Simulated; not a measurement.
# Stack of 1T-ZrSSe under 1T-CdCl2, upper layer turned by 180° in a perpendicular field, part 2 of 3

Wanted: the out-of-plane response of the stack of 1T-ZrSSe under 1T-CdCl2, upper layer turned by 180°. A positive field points along +c.

Plane-wave DFT, PBE-D3(BJ), built-in PAW.

So far. Step 2 (Relaxation): The lattice constant a goes from 3.825 to 3.749 Å.

**3. Single point, field 0, start network**

A sawtooth potential applies the field, turning back in the middle of the vacuum. With the dipole correction the typed value is the field outside the slab. The induced dipole is small, so the SCF threshold is tight.

The cell differs from the one that the last finished run ended in (c 47.241 → 26.970 Å).

input.yaml reads:

```yaml
crystal:
  lattice:
    - [3.7491043307, 0.0, 0.0]
    - [-1.8745521654, 3.2468195918, 0.0]
    - [0.0, 0.0, 26.9696184364]
  atoms:
    - { symbol: Se, position: [0.6666666667, 0.3333333333, 0.3337088369] }
    - { symbol: Zr, position: [0.0, 0.0, 0.3940553208] }
    - { symbol: S, position: [0.3333333333, 0.6666666667, 0.4449382763] }
    - { symbol: Cl, position: [0.6666666667, 0.3333333333, 0.5548896645] }
    - { symbol: Cd, position: [0.3333333333, 0.6666666667, 0.6104230219] }
    - { symbol: Cl, position: [0.0, 0.0, 0.6662911631] }
kpoints:
  mp_grid: { grid: [12, 12, 1] }
  band_path:
    path: [[0, 0, 0], [0.5, 0, 0], [0.33333333, 0.33333333, 0], [0, 0, 0]]
    npoints: 16
hamiltonian:
  xc: pbe
  dispersion: d3bj
scf:
  occupations: { method: fermi_dirac, width: 0.02585 }
  convergence: { dr2_threshold: 1.0e-10 }
efield:
  axis: 3
  dipole_correction: true
  ramp_position: 0.97
  ramp_width: 0.06
  amplitude: 0
output:
  dos: { projected: true, e_range: [-6, 5] }
  write_potential: true
  write_density: true
  volumetric_format: npy
  elf: true
```

The run is started by

```bash
dft run input.yaml --threads 2 --pin off --max-ram 4096MiB --backend cpu --events-out ev --progress --plain --runs-dir out
```

Numbers of over 12 decimals in the logs are rounded to 6 here.

The program printed:

```text
[...]
Crystal: 6 atoms, lattice volume = 328.292 Å³
Basis set: ecut = 420 eV, 6427 PW (Γ)
Bands: 41, of which v1, the nominal top of the filled ones, is band 34 counted from 1 (33 counted from 0)
Symmetry: 6 space group operations
[...]
k-points: 19 of 144 (time reversal used)
[...]
SCF iter   1: F=—  HF=-20977.576011 eV  |F-HF|=—  |Δ(HF+E_count)|=         —  Δρ=9.04e-4  dr2=1.49e-2  ethr=1.77e-3  p=-0.011 e·Å  D=-6.34e-3 V/Å  ΔV_dip=0.17 eV  dr2_dipole=3.63e-3  V_vac-E_F(+/−)=5.63/5.46 eV  ⟨swp⟩=10.3  Hψ=3644  notcnv=0  defer=2
efield: sawtooth ramp at fractional position 0.9700 (set: `efield.ramp_position`, or a place that a band, a saddle search or an elastic batch's reference lends), width 0.0600; the density the first Hamiltonian is built on has a dipole p = -0.011 e·Å; the dipole correction subtracts the counter field D = -6.34e-3 V/Å, which shifts the + side's vacuum level by +0.17 eV against the − side's; the planar-averaged density in the ramp window peaks in size at 6.1e-6 e/Å³
[...]
SCF iter   2: F=—  HF=-20977.578426 eV  |F-HF|=—  |Δ(HF+E_count)|=   2.41e-3  Δρ=8.21e-4  dr2=1.09e-2  ethr=2.19e-5  p=0.008 e·Å  D=4.62e-3 V/Å  ΔV_dip=-0.12 eV  dr2_dipole=1.46e-3  V_vac-E_F(+/−)=5.46/5.59 eV  ⟨swp⟩=3.1  Hψ=1510  notcnv=0  defer=45
[...]
SCF iter  11: F=-20977.577807 eV  HF=-20977.577807 eV  |F-HF|=1.09e-11  |Δ(HF+E_count)|=  2.55e-11  Δρ=7.34e-8  dr2=9.68e-11  ethr=1.00e-12  p=0.005 e·Å  D=2.73e-3 V/Å  ΔV_dip=-0.07 eV  dr2_dipole=4.85e-12  V_vac-E_F(+/−)=5.47/5.55 eV  ⟨swp⟩=11.8  Hψ=2396  notcnv=0
SCF 1 converged in 11 iterations: F = -20977.577807 eV  dr2 = 9.68e-11
[...]
NSCF: frozen V_eff on 49 k-points
efield: sawtooth ramp at fractional position 0.9700 (kept from the solve that this one continues, or follows in the run), width 0.0600; the density the first Hamiltonian is built on has a dipole p = 0.005 e·Å; the dipole correction subtracts the counter field D = 2.73e-3 V/Å, which shifts the + side's vacuum level by -0.07 eV against the − side's; the planar-averaged density in the ramp window peaks in size at 5.9e-6 e/Å³
WARN: The output density's exchange-correlation potential varies sharply where the density is thin. Do not read a vacuum level from v_tot or v_xc, or from such a field of the output density. On a cell that repeats whose density bears no net charge and no dipole along the vacuum's axis use v_es (v_loc + v_h of the components); under efield.dipole_correction with no amplitude use v_es + v_field, which holds any externa [...]
SCF converged after 11 iterations
Free energy (F): -20977.577807 eV
[...]
Internal energy: -20977.577807 eV  (E = F + TS)
E sigma→0 (E₀):  -20977.577807 eV
Fermi energy:    0.239363 eV
Dipole field:    D = 0.002727 V/Å  (p = 0.004948 e·Å, saw-weighted, corrected)
Work function:   Φ+ = 5.4729 eV   Φ− = 5.5465 eV
Levels:          The Fermi level and band energies are counted from a zero that moves with the ramp; work functions are not
[...]
--- Band table (eV; the first three rows and the last of 19) ---
  k-point 0: bands = [... 30 lower, -2.1969, -1.1457, -0.1441, -0.1441, 1.1301, 1.1301, 1.7696, 2.1613, ... 3 higher]
  k-point 1: bands = [... 30 lower, -2.2151, -1.0275, -0.6365, -0.3718, 1.2107, 1.3953, 1.9326, 2.3164, ... 3 higher]
  k-point 2: bands = [... 30 lower, -2.2530, -1.6566, -0.7546, -0.7497, 1.1430, 1.8652, 2.2992, 2.5850, ... 3 higher]
  k-point 18: bands = [... 30 lower, -2.6240, -2.2713, -2.0636, -1.9908, 1.8123, 2.3677, 2.6396, 3.1615, ... 3 higher]
```

Elapsed: 56 s, on 2 threads of Intel Xeon at 2.50GHz (Skylake/Cascade Lake), shared host; peak memory 0.85 GiB.

This step gave:

```
dipole along the normal            : 0.004948 e·Å
gap along the path                 : 0.7859 eV
smallest direct gap along the path : 1.274 eV
step between the vacuum levels     : -0.07355 eV
ionisation energy, upper face      : 5.856 eV
electron affinity, upper face      : 5.070 eV
ionisation energy, lower face      : 5.930 eV
gap, the smaller of path and mesh  : 0.7859 eV
```

Running mean over a fixed 2.7 Å (it still follows the layers) of the planar mean; the ramp of the sawtooth is left out. Electron's electrostatic potential energy less the Fermi level against z:

```
z (Å)  electron's electrostatic potential energy less the Fermi level (eV)
  3.5                                                                 5.55
  4.0                                                                 5.55
  4.5                                                                 5.55
  5.0                                                                 5.54
  5.5                                                                 5.54
  6.0                                                                 5.51
  6.5                                                                 5.39
  7.0                                                                 4.82
  7.5                                                                 3.54
  8.0                                                                 1.98
  8.5                                                                0.142
  9.0                                                                -2.30
  9.5                                                                -5.38
 10.0                                                                -7.16
 10.5                                                                -7.98
 11.0                                                                -8.20
 11.5                                                                -7.14
 12.0                                                                -4.19
 12.5                                                                -1.15
 13.0                                                                0.794
 13.5                                                                 1.42
 14.0                                                                0.853
 14.5                                                               -0.436
 15.0                                                                -2.23
 15.5                                                                -4.06
 16.0                                                                -4.72
 16.5                                                                -4.62
 17.0                                                                -4.68
 17.5                                                                -3.79
 18.0                                                                -1.87
 18.5                                                              -0.0380
 19.0                                                                 1.72
 19.5                                                                 3.74
 20.0                                                                 5.06
 20.5                                                                 5.40
 21.0                                                                 5.46
 21.5                                                                 5.47
 22.0                                                                 5.47
 22.5                                                                 5.47
 23.0                                                                 5.47
 23.5                                                                 5.47
```

The density of states has structure finer than the step of the table below, so its rows give means over 0.25 eV, whole bins alone (the curve runs from -6 to 2.38 eV). Peaks (eV: height): -5.670: 24.2, -3.960: 13.0, -3.490: 11.2, -3.130: 18.5, -2.880: 15.5, -2.750: 16.9, -2.580: 19.0.

Density of states against energy, zero at the Fermi level of the run, which the smearing sets inside the gap; means over each step:

energy (eV), density of states (states/eV a cell) and a bar:
```
    -5.75        5.1 ###############
    -5.50        4.0 ############
    -5.25        0.6 ##
    -5.00        1.7 #####
    -4.75        3.4 ##########
    -4.50        3.9 ############
    -4.25        5.9 ##################
    -4.00        6.7 ####################
    -3.75        6.7 ####################
    -3.50        7.6 #######################
    -3.25        8.3 #########################
    -3.00       10.0 ##############################
    -2.75        8.8 ##########################
    -2.50        7.5 ######################
    -2.25        1.6 #####
    -2.00        2.0 ######
    -1.75        3.8 ###########
    -1.50        3.7 ###########
    -1.25        2.2 #######
    -1.00        2.5 #######
    -0.75        0.4 #
    -0.50        0.2 #
    -0.25        0.0 
     0.00        0.0 
     0.25        0.0 
     0.50        0.9 ###
     0.75        1.8 #####
     1.00        3.1 #########
     1.25        2.1 ######
     1.50        1.3 ####
     1.75        1.7 #####
     2.00        3.0 #########
     2.25        4.7 ##############
```

Projected DOS per atom over height of the atomic layer and energy from the Fermi level. Layers: Se Zr S Cl Cd Cl from below.

Ten even steps from '0' (0.00 states/eV) to '9' (3.41 states/eV), each cell a mean:
```
170000
030000
030000
060000
030000
000000
000000
000000
201000
402000
613000
301000
312202
323919
247404
324405
223506
124303
012302
000202
000222
000222
```
Columns: height of the atomic layer (Å) from 9 to 18.0 (not evenly spaced); rows upwards: energy from the Fermi level (eV) from -5.96 to 2.32.

The electronic bands at the labelled points (eV, zero at the Fermi level of the run, which the smearing sets inside the gap):

```
  point  band 31  band 32  band 33  band 34  band 35  band 36  band 37  band 38
      Γ    -2.44    -1.39    -0.38    -0.38     0.89     0.89     1.53     1.92
halfway    -2.68    -2.53    -1.27    -1.07     0.72     2.02     2.35     2.55
      M    -2.68    -2.57    -1.75    -1.40     0.40     2.35     2.44     2.71
halfway    -2.72    -2.65    -2.27    -1.83     1.07     2.34     2.50     2.68
      K    -2.86    -2.51    -2.30    -2.23     1.57     2.13     2.40     2.92
halfway    -2.75    -2.56    -1.88    -1.11     1.23     1.67     2.61     2.71
      Γ    -2.44    -1.39    -0.38    -0.38     0.89     0.89     1.53     1.92
```

ELF in the ca plane at fractional y = 0.000, with atoms of Zr and Cl within 0.2 Å of it. It is the smooth field of the valence electrons, not physical close to the nuclei.

Values, 6 rows by 16 columns, each cell a mean:
```
0.00 0.00 0.00 0.00 0.00 0.01 0.08 0.15 0.63 0.59 0.10 0.03 0.02 0.04 0.10 0.74
0.00 0.00 0.00 0.00 0.00 0.08 0.40 0.53 0.28 0.29 0.51 0.13 0.22 0.35 0.10 0.41
0.00 0.00 0.00 0.00 0.01 0.21 0.66 0.72 0.35 0.48 0.76 0.23 0.45 0.62 0.14 0.12
0.00 0.00 0.00 0.00 0.01 0.18 0.61 0.70 0.29 0.40 0.73 0.21 0.41 0.57 0.13 0.16
0.00 0.00 0.00 0.00 0.00 0.04 0.27 0.39 0.42 0.37 0.35 0.09 0.13 0.22 0.09 0.56
0.00 0.00 0.00 0.00 0.00 0.01 0.05 0.11 0.58 0.58 0.06 0.02 0.01 0.02 0.12 0.75
```
Columns run along c (16.0 Å, from fractional 0.07 to 0.66 of the cell), rows up along a (3.7 Å). Atoms in or near the plane, at fractional coordinates: Zr at (0.39, 0.00).

Valence density in the ca plane at fractional y = 0.000, with atoms of Zr and Cl within 0.2 Å of it. It is the smooth field of the valence electrons, not physical close to the nuclei.

Ten steps, logarithmic in the rise over the least value, from '0' (0.0 e/Å³) to '9' (3.9 e/Å³), each cell a mean:
```
00122479998421100000111124687775310000000000
01223468886432100011111223577764200000000000
11234445554433210112333333455542100000000000
12344443334444311123444444333321000000000000
12445443334554321234554444322110000000000000
12345443334444321134444444322210000000000000
12344444444443211123333333344432000000000000
01233456775432110012222223466653100000000000
01122479997422100001111124678875210000000000
00112489998521100000001124685686310000000000
```
Columns run along c (16.0 Å, from fractional 0.29 to 0.88 of the cell), rows up along a (3.7 Å). Atoms in or near the plane, at fractional coordinates: Zr at (0.39, 0.00), Cl at (0.67, 0.00).

Electrostatic potential energy in the ca plane at fractional y = 0.000, with atoms of Zr and Cl within 0.2 Å of it. With pseudopotentials it is smooth inside the atoms' cores, unlike the true potential.

Ten even steps from '0' (-50 eV) to '9' (6 eV), each cell a mean:
```
99999999999999999740001689999999999999720038
99999999999999999863115789999999999999864469
99999999999999999887667899999999999988988899
99999999999999998888888899999999999888899999
99999999999999988899999889999999888878899999
99999999999999988899999889999999988888899999
99999999999999999888778899999999999888999999
99999999999999999875446899999999999999886689
99999999999999999851003789999999999999841148
99999999999999999730001689999999999999710027
```
Columns run along c (16.0 Å, from fractional 0.12 to 0.72 of the cell; values clipped at the 3rd and 97th percentile), rows up along a (3.7 Å). Atoms in or near the plane, at fractional coordinates: Zr at (0.39, 0.00), Cl at (0.67, 0.00).

The gap is 0.79 eV, with the valence edge 5.86 eV and the conduction edge 5.07 eV under the upper vacuum level.

**4. Atoms held, field 0.1 V/Å**

input.yaml, as its differences from that of step 3:

```diff
@@ -26,7 +26,6 @@
   dipole_correction: true
-  ramp_position: 0.97
-  ramp_width: 0.06
-  amplitude: 0
+  ramp_position: 0.9525
+  ramp_width: 0.0882
+  amplitude: 0.1
 output:
-  dos: { projected: true, e_range: [-6, 5] }
   write_potential: true
@@ -34,2 +33 @@
   volumetric_format: npy
-  elf: true
```

The program printed:

```text
[...]
Crystal: 6 atoms, lattice volume = 328.292 Å³
Basis set: ecut = 420 eV, 6427 PW (Γ)
Bands: 41, of which v1, the nominal top of the filled ones, is band 34 counted from 1 (33 counted from 0)
Symmetry: 6 space group operations
[...]
k-points: 19 of 144 (time reversal used)
[...]
k-point 0: bands = [... 30 lower, -2.1247, -1.2287, -0.2302, -0.2302, 1.0472, 1.0472, 1.7625, 2.1565, ... 3 higher]
  k-point 1: bands = [... 30 lower, -2.1431, -1.1113, -0.7227, -0.4578, 1.1277, 1.3120, 1.9175, 2.3192, ... 3 higher]
  k-point 2: bands = [... 30 lower, -2.1819, -1.7426, -0.8406, -0.8359, 1.0604, 1.7817, 2.2523, 2.6147, ... 3 higher]
  k-point 18: bands = [... 30 lower, -2.5685, -2.3421, -2.1587, -2.0724, 1.7305, 2.2818, 2.5597, 3.2260, ... 3 higher]
[key lines of the parts left out:]
SCF converged after 13 iterations
Free energy (F): -20977.581346 eV
Fermi energy:    0.155908 eV
Dipole field:    D = 0.036280 V/Å  (p = 0.065821 e·Å, saw-weighted, corrected)
```

Wall time 58 s (2 threads); peak memory 0.75 GiB.

The dipole is 0.0658 e·Å, 0.0609 e·Å from its value without field, and the gap 0.791 eV.

(Continued in part 3 of 3.)

[Logs are printed without paths, hosts, clocks, repeated set-up lines and the standing remarks that a program may print on its own settings, such as how far it seeks lower states.]

[Hosts, paths, dates, database ids (printed as entryN), source tags and the programs' standing remarks are cut or masked in the printed files.]

[Maps of the electrostatic potential energy from the program leave out the sawtooth potential of an applied field or a dipole correction, so their vacuum need not be flat; planar profiles and work functions include it.]

[The density of states shown here was stored with 400 of the rows of the run's finer table, so its peaks can read low, often by over a quarter, or be missed, and its means over a window can be off by a tenth or more.]
